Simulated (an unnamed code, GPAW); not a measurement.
# Ballistic transport through graphene, current along armchair, 2 cells wide; one C replaced by Al, cheap and dear

Wanted: the zero-bias transmission of graphene, current along armchair, 2 cells wide; one C replaced by Al on a ladder of levels, with run times.

Calculated with GPAW 26.7.0 and the unnamed code; unnamed-code plane waves; Landauer transmission by layers, zero bias; PAW set soft_1, in the first sound run; inputs show where later runs differ.

Report form: the programs' logs are mostly left out.

**1. The structure**

The cell holds 64 atoms: 63 C and 1 Al. Cell: a = 4.920 Å, b = 12.000 Å, c = 34.087 Å, α = 90.0°, β = 90.0°, γ = 90.0°. Regions: left lead, 24 atoms (24 C); channel, 16 atoms (15 C and 1 Al); right lead, 24 atoms (24 C). Vacuum lies along b. The structure is stacked along c, and the current runs across the ab planes.

**2. Plane waves, PBE**

A plane-wave run comes first: its basis does not favour the atoms, so it serves as the reference for the orbital bases.

Contents of input.yaml:

```yaml
crystal:
  lattice:
    - [4.92, 0.0, 0.0]
    - [0.0, 12.0, 0.0]
    - [0.0, 0.0, 34.086759893]
  atoms:
    - { symbol: C, position: [0.0, 0.5, 0.01041875] }
    - { symbol: C, position: [0.5, 0.5, 0.01041875] }
    - { symbol: C, position: [0.0, 0.5, 0.05208125] }
    - { symbol: C, position: [0.5, 0.5, 0.05208125] }
    - { symbol: C, position: [0.25, 0.5, 0.07291875] }
    - { symbol: C, position: [0.75, 0.5, 0.07291875] }
    - { symbol: C, position: [0.25, 0.5, 0.11458125] }
    - { symbol: C, position: [0.75, 0.5, 0.11458125] }
[... 52 atom lines left out ...]
    - { symbol: C, position: [0.25, 0.5, 0.94791875] }
    - { symbol: C, position: [0.75, 0.5, 0.94791875] }
    - { symbol: C, position: [0.25, 0.5, 0.98958125] }
    - { symbol: C, position: [0.75, 0.5, 0.98958125] }
kpoints:
  mp_grid: { grid: [9, 1, 2] }
hamiltonian:
  xc: pbe
  pseudopotentials: { kind: paw, paw: { folder: soft_1 } }
scf:
  occupations: { method: fermi_dirac, width: 0.1 }
output:
  transmission: { leads: [[0, 8]], e_range: [-0.5, 0.5], de: 0.025, kmesh: [24, 1] }
  write_potential: true
  write_density: true
  volumetric_format: npy
  elf: true
```

Command:

```console
dft run input.yaml --threads 4 --pin off --max-ram 12288MiB --backend cpu --events-out ev --progress --plain --runs-dir out
```

The job ended after 1.6 h (4 threads of Arm Neoverse V1, shared host; peak memory 11 GiB).

Numbers from this step:

```yaml
free_energy: -16328.7550 eV
smearing_term_ts: 0.1400 eV
symmetry_operations: 4
lead_level: 0 eV from the Fermi level
transmission_at_the_fermi_level_one_spin: 0.05500
open_channels_of_the_lead_at_the_fermi_level_one_spin: 0.08333
step_of_the_potential_along_the_lead: 66.2 meV
offset_of_the_lead: 0 Å
filling_of_the_lead_less_its_bulk_value_in_size: 110.9 meV
slowest_decay_of_the_lead: 0.0431 Å⁻¹
conductance: 0.05509 G₀
```

One spin. Table of transmission, zone mean by energy, zero at the Fermi level:

```tsv
energy (eV)	transmission, zone mean
-0.500	0.147
-0.475	0.144
-0.450	0.137
-0.425	0.133
-0.400	0.134
-0.375	0.134
-0.350	0.134
-0.300	0.133
-0.275	0.130
-0.250	0.126
-0.225	0.119
-0.200	0.0981
-0.175	0.0538
-0.150	0.0523
-0.125	0.0527
-0.100	0.0531
-0.075	0.0535
-0.050	0.0540
-0.025	0.0544
0.000	0.0550
0.025	0.0557
0.050	0.0567
0.075	0.0588
0.100	0.0687
0.125	0.0435
0.150	0.0511
0.175	0.0529
0.200	0.0539
0.225	0.0545
0.250	0.0550
0.275	0.0554
0.300	0.0558
0.350	0.0564
0.375	0.0567
0.400	0.0594
0.425	0.0667
0.450	0.0740
0.475	0.0803
0.500	0.0858
```

One spin. The open channels, zone mean by energy, zero at the Fermi level:

```tsv
energy (eV)	open channels, zone mean
-0.500	0.333
-0.475	0.333
-0.425	0.25
-0.400	0.25
-0.350	0.25
-0.325	0.25
-0.300	0.25
-0.250	0.25
-0.225	0.25
-0.200	0.25
-0.150	0.0833
-0.125	0.0833
-0.075	0.0833
-0.050	0.0833
-0.025	0.0833
0.000	0.0833
0.025	0.0833
0.050	0.0833
0.075	0.0833
0.125	0.0833
0.150	0.0833
0.200	0.0833
0.225	0.0833
0.250	0.0833
0.300	0.0833
0.325	0.0833
0.350	0.0833
0.400	0.167
0.425	0.25
0.475	0.25
0.500	0.25
```

At 0.0000 eV from the Fermi level; k in fractions of b1, b2; points that symmetry leaves. k resolved, by row:

```tsv
spin	k1	k2	weight	t_junction_0	channels_crystal_0
-	0	0	0.04167	0	0
-	0.04167	0	0.08333	0	0
-	0.08333	0	0.08333	0	0
-	0.125	0	0.08333	0	0
-	0.1667	0	0.08333	0	0
-	0.2083	0	0.08333	0	0
-	0.25	0	0.08333	0	0
-	0.2917	0	0.08333	0	0
-	0.3333	0	0.08333	0.66	1
-	0.375	0	0.08333	0	0
-	0.4167	0	0.08333	0	0
-	0.4583	0	0.08333	0	0
-	0.5	0	0.04167	0	0
```

Crystal 0, spin -, k parallel (0, 0); distinct values, listed up to 1.5 1/Å. Table of Im kz of the slowest decaying states by energy, zero at the Fermi level:

```tsv
energy (eV)	decay 1 (Å⁻¹)	decay 2 (Å⁻¹)	decay 3 (Å⁻¹)	decay 4 (Å⁻¹)
-0.500	0.222	0.416	0.487	0.487
-0.450	0.222	0.420	0.486	0.486
-0.400	0.223	0.423	0.485	0.485
-0.350	0.223	0.426	0.483	0.484
-0.300	0.223	0.429	0.482	0.482
-0.250	0.222	0.432	0.480	0.480
-0.200	0.222	0.435	0.478	0.478
-0.150	0.222	0.438	0.476	0.476
-0.100	0.221	0.441	0.473	0.474
-0.050	0.220	0.444	0.470	0.471
0.000	0.220	0.447	0.467	0.468
0.050	0.219	0.449	0.464	0.465
0.100	0.217	0.452	0.461	0.461
0.150	0.216	0.455	0.457	0.458
0.200	0.215	0.454	0.454	0.457
0.250	0.213	0.450	0.450	0.460
0.300	0.212	0.445	0.446	0.462
0.350	0.210	0.441	0.441	0.465
0.400	0.208	0.436	0.437	0.467
0.450	0.206	0.431	0.432	0.469
0.500	0.204	0.426	0.426	0.472
```

The electrostatic potential energy of an electron (with the applied field's), less the Fermi level, planar mean oscillates, so the rows of the table below give means over windows of 2.13 Å about each position, cut where the curve ends. Its first 14 maxima inside the range that stand out by 2 % of the span (Å: eV): 1.1: 3.12, 3.3: 3.13, 5.4: 3.16, 7.5: 3.21, 9.7: 3.28, 11.8: 3.39, 13.9: 3.57, 15.9: 3.32, 18.0: 3.67, 20.2: 3.50, 22.3: 3.37, 24.4: 3.28, 26.6: 3.21, 28.7: 3.17. Its first 14 minima: 2.1: 0.679, 4.3: 0.699, 6.4: 0.735, 8.5: 0.793, 10.7: 0.881, 12.8: 1.02, 14.9: 1.22, 17.2: 1.19, 19.2: 1.09, 21.3: 0.969, 23.4: 0.868, 25.6: 0.792, 27.7: 0.738, 29.8: 0.701.

The electrostatic potential energy of an electron (with the applied field's), less the Fermi level, planar mean by z; means over each step:

z (Å), electrostatic potential energy of an electron (with the applied field's), less the Fermi level, planar mean (eV) and a bar from the least value:
```
     1.06       1.69 
     3.19       1.71 #
     5.32       1.73 ##
     7.46       1.78 #####
     9.58       1.85 ########
    11.71       1.96 ##############
    13.84       2.13 #######################
    15.97       2.26 ##############################
    18.11       2.16 #########################
    20.23       2.06 ###################
    22.36       1.94 #############
    24.50       1.85 ########
    26.62       1.78 #####
    28.75       1.74 ##
    30.89       1.71 #
    33.02       1.76 ####
```

The valence density, planar mean oscillates, so the rows of the table below give means over windows of 2.13 Å about each position, cut where the curve ends. Its first 14 maxima inside the range that stand out by 2 % of the span (Å: e/Å³): 2.1: 0.183, 4.3: 0.183, 6.4: 0.183, 8.5: 0.183, 10.7: 0.183, 12.8: 0.183, 14.9: 0.182, 17.2: 0.169, 19.2: 0.182, 21.3: 0.183, 23.4: 0.183, 25.6: 0.183, 27.7: 0.183, 29.8: 0.183. Its first 14 minima: 1.0: 0.0864, 3.1: 0.0864, 5.3: 0.0864, 7.5: 0.0864, 9.7: 0.0864, 11.8: 0.0864, 13.9: 0.0863, 16.2: 0.0743, 18.2: 0.0886, 20.2: 0.0867, 22.3: 0.0866, 24.4: 0.0865, 26.6: 0.0865, 28.7: 0.0865.

Valence density, planar mean against z; means over each step:

```tsv
z (Å)	valence density, planar mean (e/Å³)
1.06	0.127
3.19	0.127
5.32	0.127
7.46	0.127
9.58	0.127
11.71	0.127
13.84	0.127
15.97	0.118
18.11	0.129
20.23	0.127
22.36	0.127
24.50	0.127
26.62	0.127
28.75	0.127
30.89	0.127
33.02	0.124
```

ELF in the ca plane at fractional y = 0.500, with atoms of C and Al within 0.2 Å of it. It is the smooth field of the valence electrons, not physical close to the nuclei.

Ten even steps from '0' (0.05) to '9' (0.92), each cell a mean:
```
67448736730277359537620375279447611475388358
69954479856579854589756589755699656699644699
14630155149615620264169426610363188326400462
14630156249615620265169426610364188336400463
69854479855579854589755589755589655689644699
67448726731266359537621375279447611475388357
45139703620154059504510485169315400362188126
79757669843489657579763289876579733598566589
47842278558658731487487015742487477468522586
02520054049603510263088010110252089215300351
47842278558658731487487015742487477468622586
79757669853489657679763289876579733698566589
45039703520154059504510484069305400351188116
```
Columns run along c (16.0 Å, from fractional 0.23 to 0.70 of the cell), rows up along a (4.9 Å). Atoms in or near the plane, at fractional coordinates: C at (0.24, 0.25), C at (0.24, 0.75), C at (0.26, 0.00), C at (0.26, 0.50), C at (0.30, 0.00), C at (0.30, 0.50), C at (0.32, 0.25), C at (0.32, 0.75), C at (0.36, 0.25), C at (0.36, 0.75), C at (0.39, 0.00), C at (0.39, 0.50), C at (0.43, 0.00), C at (0.43, 0.50) and more.

Valence density in the ca plane at fractional y = 0.500, with atoms of C and Al within 0.2 Å of it. It is the smooth field of the valence electrons, not physical close to the nuclei.

Values in e/Å³, 7 rows by 16 columns, each cell a mean:
```
1.6 1.2 1.7 0.8 1.2 1.5 1.5 1.2 0.8 1.7 1.3 1.6 0.6 1.7 1.2 1.7
1.7 0.4 1.2 1.8 1.8 0.7 0.7 1.8 1.8 1.2 0.4 1.7 1.8 1.5 0.3 1.4
1.7 1.0 1.6 1.0 1.4 1.2 1.3 1.4 1.0 1.6 1.0 1.7 0.9 1.7 0.9 1.7
1.4 1.8 1.8 0.5 0.9 1.8 1.8 0.9 0.6 2.0 1.8 1.3 0.3 1.6 1.8 1.6
1.7 0.6 1.4 1.4 1.6 0.9 1.0 1.7 0.5 0.9 0.7 1.7 1.3 1.6 0.6 1.6
1.7 0.5 1.2 1.6 1.7 0.8 0.8 1.9 0.5 0.6 0.5 1.7 1.6 1.6 0.4 1.5
1.4 1.6 1.7 0.6 1.0 1.7 1.7 1.0 0.5 2.0 1.6 1.4 0.4 1.6 1.6 1.7
```
Columns run along c (16.0 Å, from fractional 0.23 to 0.70 of the cell), rows up along a (4.9 Å). Atoms in or near the plane, at fractional coordinates: C at (0.24, 0.25), C at (0.24, 0.75), C at (0.26, 0.00), C at (0.26, 0.50), C at (0.30, 0.00), C at (0.30, 0.50), C at (0.32, 0.25), C at (0.32, 0.75), C at (0.36, 0.25), C at (0.36, 0.75), C at (0.39, 0.00), C at (0.39, 0.50), C at (0.43, 0.00), C at (0.43, 0.50) and more.

Electrostatic potential energy in the ca plane at fractional y = 0.500, with atoms of C and Al within 0.2 Å of it. With pseudopotentials it is smooth inside the atoms' cores, unlike the true potential.

Ten even steps from '0' (-66 eV) to '9' (-1 eV), each cell a mean:
```
85126413799984137314899973156215899962265226
55679876568755689865578656789765588656798765
01699983026302799972036204899961045115999951
02699983026303799972036204899961055115999951
55679865568755689865578656789765588656788765
84126413799984137314899973156215899962265226
84015302799982026203899962045104899950054015
75458645789875468645788874478546799864477446
23799985247524799974357998799973267336899863
01699983016202799972027999799961045004999940
23799985247524799974357998799973267336899863
86458645789975468545798874478546899864477446
83015301799972026202899962035104899950044005
```
Columns run along c (16.0 Å, from fractional 0.23 to 0.70 of the cell; values clipped at the 3rd and 97th percentile), rows up along a (4.9 Å). Atoms in or near the plane, at fractional coordinates: C at (0.24, 0.25), C at (0.24, 0.75), C at (0.26, 0.00), C at (0.26, 0.50), C at (0.30, 0.00), C at (0.30, 0.50), C at (0.32, 0.25), C at (0.32, 0.75), C at (0.36, 0.25), C at (0.36, 0.75), C at (0.39, 0.00), C at (0.39, 0.50), C at (0.43, 0.00), C at (0.43, 0.50) and more.

The largest of the program's own error estimates on the conductance is 247 %. T at the Fermi level is 0.0550; the potential still steps by 66.2 meV from one lead period to the next, more than the program accepts for a lead, so the cell is too short for a firm reference, and the program's own error estimates apply.

(Continued in part 2 of 2.)

[Logs are printed without paths, hosts, clocks, repeated set-up lines and the standing remarks that a program may print on its own settings, such as how far it seeks lower states.]

[Hosts, paths, dates, database ids (printed as entryN), source tags and the programs' standing remarks are cut or masked in the printed files.]
